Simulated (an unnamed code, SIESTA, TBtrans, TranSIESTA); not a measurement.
# H2 in line between two Nb chains (relaxed at zero bias, lead layers held): electron transport, part 3 of 5

Which level of theory is enough for the transmission of H2 in line between two Nb chains (relaxed at zero bias, lead layers held)? The current runs along the third cell vector; the first and last atoms are layers of the leads.

SIESTA 5.4.2, the unnamed code, TranSIESTA 5.4.2 and TBtrans 5.4.2; PBE, numerical atomic orbitals (DZP), PseudoDojo norm-conserving files converted to PSML; other levels are named step by step (the session's first sound run).

So far, transmission at the Fermi level: step 3 (the same cell by plane waves) 1.10.

### Step 5. Self-consistent junction, 0 V, case PBE, DZP

This step: PBE, numerical atomic orbitals (DZP), PseudoDojo norm-conserving files converted to PSML; open system by non-equilibrium Green functions (TranSIESTA 5.4.2).

System of this step: H2 in line between two Nb chains as built, then relaxed. The cell holds 14 atoms: 12 Nb and 2 H. Cell: a = 9.000 Å, b = 9.000 Å, c = 29.462 Å, α = 90.0°, β = 90.0°, γ = 90.0°. Regions: left electrode layer, 4 atoms (4 Nb); scattering region, 6 atoms (4 Nb and 2 H); right electrode layer, 4 atoms (4 Nb). Vacuum lies along a and b. The structure's axis is c.

The scattering region is made self-consistent with the leads attached; the density comes from a contour in the complex plane, and the charge is free to flow in or out.

File DEV.fdf:

```
SystemLabel DEV
NumberOfAtoms 14
NumberOfSpecies 2
%block ChemicalSpeciesLabel
  1 41 Nb
  2 1 H
%endblock ChemicalSpeciesLabel
LatticeConstant 1.0 Ang
%block LatticeVectors
  9.000000 0.000000 0.000000
  0.000000 9.000000 0.000000
  0.000000 0.000000 29.462000
%endblock LatticeVectors
AtomicCoordinatesFormat Ang
%block AtomicCoordinatesAndAtomicSpecies
  4.500000 4.500000 1.175000 1
  4.500000 4.500000 3.525000 1
  4.500000 4.500000 5.875000 1
  4.500000 4.500000 8.225000 1
  4.500000 4.500000 10.532069 1
  4.500000 4.500000 12.592694 1
  4.500000 4.500000 14.303751 2
  4.500000 4.500000 15.158244 2
  4.500000 4.500000 16.869301 1
  4.500000 4.500000 18.929930 1
  4.500000 4.500000 21.237000 1
  4.500000 4.500000 23.587000 1
  4.500000 4.500000 25.937000 1
  4.500000 4.500000 28.287000 1
%endblock AtomicCoordinatesAndAtomicSpecies
XC.Functional GGA
XC.Authors PBE
PAO.BasisSize DZP
PAO.EnergyShift 0.01 Ry
PAO.SplitNorm 0.15
Mesh.Cutoff 300 Ry
ElectronicTemperature 300 K
Spin non-polarized
MaxSCFIterations 200
SCF.MustConverge true
SCF.DM.Tolerance 0.002
SCF.H.Tolerance 0.03 eV
TS.SCF.DM.Tolerance 0.0001
TS.SCF.H.Tolerance 2.205e-04 Ry
SCF.Mixer.Method Pulay
SCF.Mixer.Weight 0.1
SCF.Mixer.History 10
WriteMullikenPop 1
%block kgrid.MonkhorstPack
  1 0 0 0.0
  0 1 0 0.0
  0 0 6 0.0
%endblock kgrid.MonkhorstPack
%block TS.Elecs
  Left
  Right
%endblock TS.Elecs
%block TS.Elec.Left
  HS ELEC.TSHS
  DM-init bulk
  chemical-potential Left
  semi-inf-direction -A3
  electrode-position 1
  bulk true
  Eta 0.0001 eV
  Out-of-core true
  tbt.Out-of-core false
%endblock TS.Elec.Left
%block TS.Elec.Right
  HS ELEC.TSHS
  DM-init bulk
  chemical-potential Right
  semi-inf-direction +A3
  electrode-position end -1
  bulk true
  Eta 0.0001 eV
  Out-of-core true
  tbt.Out-of-core false
%endblock TS.Elec.Right
%block TS.ChemPots
  Left
  Right
%endblock TS.ChemPots
%block TS.ChemPot.Left
  mu V/2
  contour.eq
    begin
      C-Left
      T-Left
    end
%endblock TS.ChemPot.Left
%block TS.Contour.C-Left
  part circle
  from -80.0 eV + V/2 to -10 kT + V/2
  points 40
  method g-legendre
%endblock TS.Contour.C-Left
%block TS.Contour.T-Left
  part tail
  from prev to inf
  points 10
  method g-fermi
%endblock TS.Contour.T-Left
%block TS.ChemPot.Right
  mu -V/2
  contour.eq
    begin
      C-Right
      T-Right
    end
%endblock TS.ChemPot.Right
%block TS.Contour.C-Right
  part circle
  from -80.0 eV - V/2 to -10 kT - V/2
  points 40
  method g-legendre
%endblock TS.Contour.C-Right
%block TS.Contour.T-Right
  part tail
  from prev to inf
  points 10
  method g-fermi
%endblock TS.Contour.T-Right
TS.Elecs.Neglect.Principal true
TS.Contours.Eq.Pole 2.5 eV
%block TS.Contours.nEq
  neq
%endblock TS.Contours.nEq
%block TS.Contour.nEq.neq
  part line
  from -|V|/2 - 5 kT to |V|/2 + 5 kT
  delta 0.02 eV
  method mid-rule
%endblock TS.Contour.nEq.neq
SaveElectrostaticPotential true
DM.UseSaveDM true
SolutionMethod transiesta
TS.Voltage 0 eV
TS.SCF.dQ.Converge false
TS.Contours.nEq.Eta 0.005 eV
```

Launch:

```sh
OMP_NUM_THREADS=1 mpirun -n 4 siesta DEV.fdf > dzp.scf0.out
```

The log of the run:

```text
[set-up: chosen lines alone; mixer, timer, moment and ruler lines and repeats of a warning are left out throughout]
                           *  WELCOME TO SIESTA  *
reinit: Reading from file DEV.fdf
reinit: System Label: DEV
Semicore shell(s) with  8 electrons included in the valence for Nb
# WARNING: This information might be incomplete!
siesta: System type = chain
initatomlists: Number of atoms, orbitals, and projectors:     14   238   226
redata: Spin configuration                          = none
redata: Mesh Cutoff                                 =   300.0000 Ry
redata: Max. number of SCF Iter                     =      200
Total number of electrons:   158.000000
siesta: k-grid: Number of k-points = 4
ts: Voltage                                         =    0.0000 Volts
ts: Electronic temperature                          =  300.000000 K
ts: Solution method                                 =    BTD
ts:           >> Electrodes <<
ts: >> Left
ts:   Semi-infinite direction for electrode         = negative wrt. E3
ts:   Chemical shift                                =    0.000000 eV
ts:   Electronic temperature                        =  300.000000 K
ts:   Bulk H, S in electrode region                 =    T
ts: >> Right
ts:   Semi-infinite direction for electrode         = positive wrt. E3
ts:   Chemical shift                                =    0.000000 eV
ts:   Electronic temperature                        =  300.000000 K
ts:   Bulk H, S in electrode region                 =    T
ts:            >> Residual contour <<
ts:    Number of poles                              =   16
ts:          >> Equilibrium contour <<
 Left principal cell is perfect!
 Right principal cell is perfect!
Attempting to read DM, EDM from TSDE file... Failed...
Attempting to read DM from file... Failed...
transiesta: Initialization run using siesta
InitMesh: MESH = 96 x 96 x 320 = 2949120
InitMesh: Mesh cutoff (required, used) =   300.000   314.456 Ry
[...]
iscf     Eharris(eV)        E_KS(eV)     FreeEng(eV)     dDmax    Ef(eV) dHmax(eV)
   scf:    1   -20152.956473   -20259.284885   -20259.411449  0.962984 -2.121789 26.326949
   scf:    2   -18245.527563   -19692.386794   -19692.479736  1.351343 -1.762301132.181118
   scf:    3   -20459.065447   -20197.386280   -20197.488024  0.806376 -2.312233 53.100680
   scf:    4   -20260.974990   -20286.767045   -20286.853213  0.801394 -2.448604 15.726570
   scf:    5   -20273.756717   -20284.371902   -20284.476053  0.183207 -2.844246 11.208501
   scf:    6   -20296.585896   -20293.428749   -20293.561676  0.211794 -3.316664  9.950497
   scf:    7   -20294.357858   -20295.645497   -20295.747583  0.194710 -3.617548 11.788466
   scf:    8   -20302.298992   -20300.129436   -20300.241483  0.085527 -3.563683  3.892852
   scf:    9   -20289.117230   -20297.756755   -20297.877192  0.131059 -3.447395  9.366668
   scf:   10   -20301.160289   -20300.793990   -20300.891287  0.095146 -3.516109  1.677673
   scf:   11   -20300.400703   -20300.729856   -20300.820428  0.024327 -3.540471  2.193988
   scf:   12   -20293.296637   -20298.746213   -20298.845624  0.134913 -3.498404  7.555781
   scf:   13   -20301.009502   -20300.811218   -20300.892921  0.098165 -3.516095  1.327737
   scf:   14   -20300.948038   -20300.905163   -20300.991318  0.020911 -3.511888  0.639166
   scf:   15   -20300.911577   -20300.911184   -20300.994570  0.006974 -3.513486  0.632532
   scf:   16   -20300.932228   -20300.925835   -20301.007217  0.007242 -3.507592  0.274869
   scf:   17   -20300.931084   -20300.932056   -20301.011893  0.007853 -3.496081  0.088789
   scf:   18   -20300.932278   -20300.932519   -20301.012274  0.002455 -3.500301  0.069926
   scf:   19   -20300.933012   -20300.932825   -20301.012366  0.000885 -3.500529  0.052572
   scf:   20   -20300.933086   -20300.932973   -20301.012448  0.000622 -3.499300  0.032397
   scf:   21   -20300.932916   -20300.932948   -20301.012456  0.000317 -3.499072  0.032896
   scf:   22   -20300.932924   -20300.932942   -20301.012482  0.000330 -3.497996  0.026935
SCF Convergence by DM+H criterion
max |DM_out - DM_in|         :     0.0003299766
max |H_out - H_in|      (eV) :     0.0269350823
SCF cycle converged after 22 iterations
[...]
*  WELCOME TO TRANSIESTA  *
[...]
transiesta: Initializing bulk DM in electrodes.
[...]
transiesta: Charge distribution, target =    158.00000
Total charge                  [Q]  :    157.85040
Device                        [D]  :     53.19391
Left                          [E1] :    50.90426
Left                 / device [C1] :     0.87612
Right                         [E2] :    50.90426
Right                / device [C2] :     0.87611
Other                         [O]  :      1.09574
Excess charge                [dQ]  : -1.49605E-01
ts-q:         D        E1        C1        E2        C2         dQ
ts-q:    53.736    50.904     0.918    50.904     0.924  0.482E+00
[...]
iscf     Eharris(eV)        E_KS(eV)     FreeEng(eV)     dDmax    Ef(eV) dHmax(eV)
[... further lines left out ...]
ts-q:    53.349    50.904     0.874    50.904     0.874  0.663E-03
ts-scf:    6   -25961.471528   -25962.690910   -25962.690910  0.023491 -3.497996  0.329915
ts-q:    53.289    50.904     0.917    50.904     0.917  0.271E-01
ts-scf:    7   -25966.628790   -25964.661775   -25964.661775  0.025362 -3.497996  0.157682
ts-q:    53.292    50.904     0.915    50.904     0.915  0.263E-01
ts-scf:    8   -25964.276867   -25964.469895   -25964.469895  0.004317 -3.497996  0.085680
ts-q:    53.318    50.904     0.913    50.904     0.914  0.495E-01
ts-scf:    9   -25964.531168   -25964.501068   -25964.501068  0.007491 -3.497996  0.274519
ts-q:    53.301    50.904     0.923    50.904     0.923  0.515E-01
ts-scf:   10   -25966.085891   -25965.294497   -25965.294497  0.005706 -3.497996  0.162848
ts-q:    53.226    50.904     0.918    50.904     0.918 -0.333E-01
ts-scf:   11   -25963.443982   -25964.389939   -25964.389939  0.009165 -3.497996  0.458069
ts-q:    53.356    50.904     0.925    50.904     0.926  0.112E+00
ts-scf:   12   -25966.426843   -25965.422250   -25965.422250  0.014777 -3.497996  0.574185
ts-q:    53.283    50.904     0.921    50.904     0.920  0.285E-01
ts-scf:   13   -25964.056226   -25964.753548   -25964.753548  0.008268 -3.497996  0.014860
ts-q:    53.283    50.904     0.920    50.904     0.920  0.277E-01
ts-scf:   14   -25964.800274   -25964.776993   -25964.776993  0.000273 -3.497996  0.018397
ts-q:    53.289    50.904     0.920    50.904     0.921  0.341E-01
ts-scf:   15   -25964.868162   -25964.821974   -25964.821974  0.000625 -3.497996  0.026837
ts-q:    53.285    50.904     0.920    50.904     0.920  0.301E-01
ts-scf:   16   -25964.768240   -25964.795535   -25964.795535  0.000390 -3.497996  0.001098
ts-q:    53.286    50.904     0.920    50.904     0.920  0.303E-01
ts-scf:   17   -25964.796203   -25964.795844   -25964.795844  0.000034 -3.497996  0.000995
SCF Convergence by DM+H criterion
max |DM_out - DM_in|         :     0.0000336959
max |H_out - H_in|      (eV) :     0.0009954833
     Q(TS) - Q(dev)          :     0.0303128706
SCF cycle converged after 17 iterations
[...]
siesta: E_KS(eV) =           -20306.8030
[...]
Max    3.501214    constrained
[...]
Max    3.501214    constrained
[...]
transiesta: Charge distribution, target =    158.00000
Total charge                  [Q]  :    158.03031
Device                        [D]  :     53.28566
Left                          [E1] :    50.90426
Left                 / device [C1] :     0.92019
Right                         [E2] :    50.90426
Right                / device [C2] :     0.92020
Other                         [O]  :      1.09574
Excess charge                [dQ]  :  3.03129E-02
[...]
siesta: Final energy (eV):
siesta:  Band Struct. =   -4194.864693
siesta:       Kinetic =    6070.321339
siesta:       Hartree =   14589.159015
siesta:         Edftu =       0.000000
siesta:       Eso     =       0.000000
siesta:    Ext. field =       0.000000
siesta:         Exch. =   -3985.059537
siesta:         Corr. =    -284.107930
siesta:     Bulk bias =       0.000000
siesta:   Exch.-corr. =   -4269.167467
siesta:  Ion-electron =  -36213.888021
siesta:       Ion-ion =    -483.227911
siesta:       Ekinion =       0.000000
siesta: D3 dispersion =       0.000000
siesta:         Total =  -20306.803045
ts:         E-dN  =       0.000000
ts:     Band Stru =   -1425.420726
ts:       Kinetic =    2071.378852
ts:      Ion-elec =  -37872.938333
ts:         Total =  -25964.795844
siesta:         Fermi =      -3.497996
siesta: Atomic forces (eV/Ang):
siesta:      1    0.000000   -0.000000    0.005930
siesta:      2   -0.000000   -0.000000   -0.044532
siesta:      3   -0.000000    0.000000    0.689767
siesta:      4   -0.000000   -0.000000   -0.077357
siesta:      5   -0.000000    0.000000   -3.501214
siesta:      6    0.000000   -0.000000   -0.009362
siesta:      7    0.000000   -0.000000   -0.064939
siesta:      8   -0.000000   -0.000000    0.064933
siesta:      9   -0.000000    0.000000    0.009353
siesta:     10   -0.000000   -0.000000    3.501102
siesta:     11    0.000000   -0.000000    0.077376
siesta:     12   -0.000000    0.000000   -0.689723
siesta:     13   -0.000000    0.000000    0.044556
siesta:     14   -0.000000    0.000000   -0.005908
siesta: ----------------------------------------
siesta:    Tot   -0.000000   -0.000000   -0.000019
[...]
WARNING: BASIS_ENTHALPY and BASIS_HARRIS_ENTHALPY files are deprecated. They will be removed in future releases.
[...]
Mulliken Atomic Populations:
Atom #   charge [q] valence [e]  Species
     1    -0.000000   13.000000  Nb
     2     0.000070   12.999930  Nb
     3    -0.006688   13.006688  Nb
     4     0.094393   12.905607  Nb
     5    -0.266815   13.266815  Nb
     6     0.234510   12.765490  Nb
     7    -0.070612    1.070612  H
     8    -0.070612    1.070612  H
     9     0.234493   12.765507  Nb
    10    -0.266823   13.266823  Nb
    11     0.094389   12.905611  Nb
    12    -0.006688   13.006688  Nb
    13     0.000070   12.999930  Nb
    14     0.000000   13.000000  Nb
--------------------
 Total    -0.030313
[...]
dhscf: Vacuum level (max, mean) =   -0.036293   -0.143162 eV
[...]
Job completed
Job completed
```

Numbers from this step:

```
orbitals                         : 238
excess charge of the open region : 0.0303 e
```

The open region is not held to a fixed charge; it ends 0.030 electron over neutrality, which can shift levels.

### Step 6. T(E) at 0 V, case PBE, DZP

This step: PBE, numerical atomic orbitals (DZP), PseudoDojo norm-conserving files converted to PSML; open system by non-equilibrium Green functions (TBtrans 5.4.2).

With the Hamiltonian fixed, the transmission follows on an energy grid along the real axis; no further self-consistency is needed.

File TBT.fdf:

```
TS.Voltage 0 eV
%block TBT.k
  1 0 0 0.0
  0 1 0 0.0
  0 0 1 0.0
%endblock TBT.k
%block TBT.Contour.line
  from -2.0125 eV to 2.0125 eV
  delta 0.025 eV
  method mid-rule
%endblock TBT.Contour.line
TBT.T.Bulk true
TBT.DOS.Gf true
TBT.T.Eig 3
TBT.Elecs.Eta 0.0001 eV
TBT.DOS.A true
TBT.Current.Orb true
%include DEV.fdf
```

Launch:

```sh
OMP_NUM_THREADS=1 mpirun -n 4 tbtrans TBT.fdf > dzp.tbt0.out
```

The log of the run:

```text
[set-up: chosen lines alone; mixer, timer, moment and ruler lines and repeats of a warning are left out throughout]
                           *  WELCOME TO TBtrans  *
reinit: Reading from file TBT.fdf
reinit: System Label: DEV
tbt: Number of transport k-points = 1
tbt: Electronic temperature (reference)             =  300.0000 K
tbt: No applied bias
tbt:           >> Electrodes <<
tbt: >> Left
tbt:   Chemical shift                               =    0.000000 eV
tbt:   Electronic temperature                       =  300.000000 K
tbt:   Electrode self-energy imaginary Eta          =  0.1000E-03 eV
tbt: >> Right
tbt:   Chemical shift                               =    0.000000 eV
tbt:   Electronic temperature                       =  300.000000 K
tbt:   Electrode self-energy imaginary Eta          =  0.1000E-03 eV
ts:              >> TBtrans contour <<
 Left principal cell is perfect!
 Right principal cell is perfect!
Region (6): [A]-device
  [ 5 -- 10 ]
  [ 1 -- 4 ]
  [ 5 -- 9 ]
  [ 11 -- 14 ]
  [ 6 -- 10 ]
Region (2): [TRI] device region
tbt: Estimated file size of DEV.TBT.nc: 3.976 MB
[...]
Currents (ensure entire Fermi function window):
Left -> Right, V [V] / I [A]:  0.00000     V /  0.00000     A
Left -> Right, V [V] / P [W]:  0.00000     V /  0.00000     W
```

This step gave:

```
transmission at the Fermi level : 1.044
open channels of the lead       : 5.997
conductance                     : 1.044 G₀
thermopower                     : 0.1291 μV/K
```

One spin. The transmission by energy, zero at the Fermi level:

energy (eV), transmission and a bar:
```
   -2.000       0.95 ########################
   -1.900       0.93 ########################
   -1.800       0.88 #######################
   -1.700       0.72 ##################
   -1.600       0.28 ######
   -1.500       0.04 
   -1.400       0.31 #######
   -1.300       0.48 ############
   -1.200       0.61 ###############
   -1.100       0.71 ##################
   -1.000       0.80 ####################
   -0.900       0.87 ######################
   -0.800       0.92 ########################
   -0.700       0.96 #########################
   -0.600       0.99 ##########################
   -0.500       1.01 ##########################
   -0.400       1.02 ##########################
   -0.300       1.04 ###########################
   -0.200       1.05 ###########################
   -0.100       1.05 ###########################
    0.000       1.04 ###########################
    0.100       1.04 ###########################
    0.200       1.04 ###########################
    0.300       1.04 ###########################
    0.400       1.04 ###########################
    0.500       1.04 ###########################
    0.600       1.04 ###########################
    0.700       1.04 ###########################
    0.800       1.04 ###########################
    0.900       1.04 ###########################
    1.000       1.05 ###########################
    1.100       1.05 ###########################
    1.200       1.06 ###########################
    1.300       1.07 ############################
    1.400       1.08 ############################
    1.500       1.10 ############################
    1.600       1.12 #############################
    1.700       1.15 ##############################
    1.750       1.16 ##############################
    1.800       1.09 ############################
    1.900       0.95 #########################
    2.000       0.95 #########################
```

Mulliken DOS an atom, one spin over height of the atomic layer and energy from the Fermi level.

Ten even steps from '0' (0.00 states/eV) to '9' (2.30 states/eV), each cell a mean:
```
000000
320023
320023
220022
120021
130031
130031
030030
140041
150051
360063
680086
990099
120021
120021
120021
220022
220022
220022
320023
220022
220022
```
Columns: height of the atomic layer (Å) from 10.5 to 18.9 (not evenly spaced); rows upwards: energy from the Fermi level (eV) from -2 to 2.

One spin. Table of open channels of the lead by energy, zero at the Fermi level:

```tsv
energy (eV)	open channels of the lead
-2.000	3.00
-1.800	3.00
-1.600	3.00
-1.400	4.00
-1.200	4.00
-1.000	4.00
-0.800	4.00
-0.600	4.00
-0.400	4.00
-0.200	6.00
0.000	6.00
0.200	6.00
0.400	6.00
0.600	6.00
0.800	6.00
1.000	6.00
1.200	6.00
1.400	6.00
1.600	6.00
1.800	5.98
2.000	2.00
```

Eigenchannel transmission against energy, zero at the Fermi level:

```tsv
energy (eV)	channel 1	channel 2	channel 3
-2.000	0.933	0.00644	0.00644
-1.900	0.916	0.00632	0.00632
-1.800	0.865	0.00629	0.00629
-1.700	0.711	0.00633	0.00633
-1.600	0.263	0.00643	0.00643
-1.500	0.0157	0.0107	0.00659
-1.400	0.294	0.00727	0.00679
-1.300	0.458	0.00703	0.00703
-1.200	0.586	0.00732	0.00732
-1.100	0.689	0.00765	0.00765
-1.000	0.773	0.00803	0.00803
-0.900	0.841	0.00845	0.00845
-0.800	0.893	0.00892	0.00892
-0.700	0.932	0.00945	0.00945
-0.600	0.960	0.0100	0.0100
-0.500	0.979	0.0107	0.0107
-0.400	0.991	0.0114	0.0114
-0.300	0.997	0.0122	0.0122
-0.200	1.000	0.0130	0.0130
-0.100	1.000	0.0140	0.0140
0.000	0.998	0.0151	0.0151
0.100	0.994	0.0163	0.0163
0.200	0.991	0.0176	0.0176
0.300	0.987	0.0191	0.0191
0.400	0.982	0.0208	0.0208
0.500	0.978	0.0227	0.0227
0.600	0.974	0.0248	0.0248
0.700	0.970	0.0272	0.0272
0.800	0.966	0.0300	0.0300
0.900	0.962	0.0332	0.0332
1.000	0.958	0.0369	0.0369
1.100	0.955	0.0413	0.0413
1.200	0.951	0.0465	0.0465
1.300	0.947	0.0526	0.0526
1.400	0.943	0.0601	0.0601
1.500	0.939	0.0692	0.0692
1.600	0.935	0.0806	0.0806
1.700	0.931	0.0942	0.0942
1.800	0.927	0.0689	0.0689
1.900	0.923	0.0320	1.7e-8
2.000	0.919	0.0360	2.2e-8
```

The conductance is 1.04 G0. The largest eigenchannels at the Fermi level pass 1.00, 0.015 and 0.015. By hand: With G0 = 2e²/h = 77.48 µS, G = 1.04 × 77.48 µS = 80.9 µS, a resistance of 12.4 kΩ.

(Part 3 of 5 ends here.)

[Logs are printed without paths, hosts, clocks, repeated set-up lines and the standing remarks that a program may print on its own settings, such as how far it seeks lower states.]

[Hosts, paths, dates, database ids (printed as entryN), source tags and the programs' standing remarks are cut or masked in the printed files.]

[The hand estimate by Mott's formula is printed only where it lies within 25 % of the full integral.]
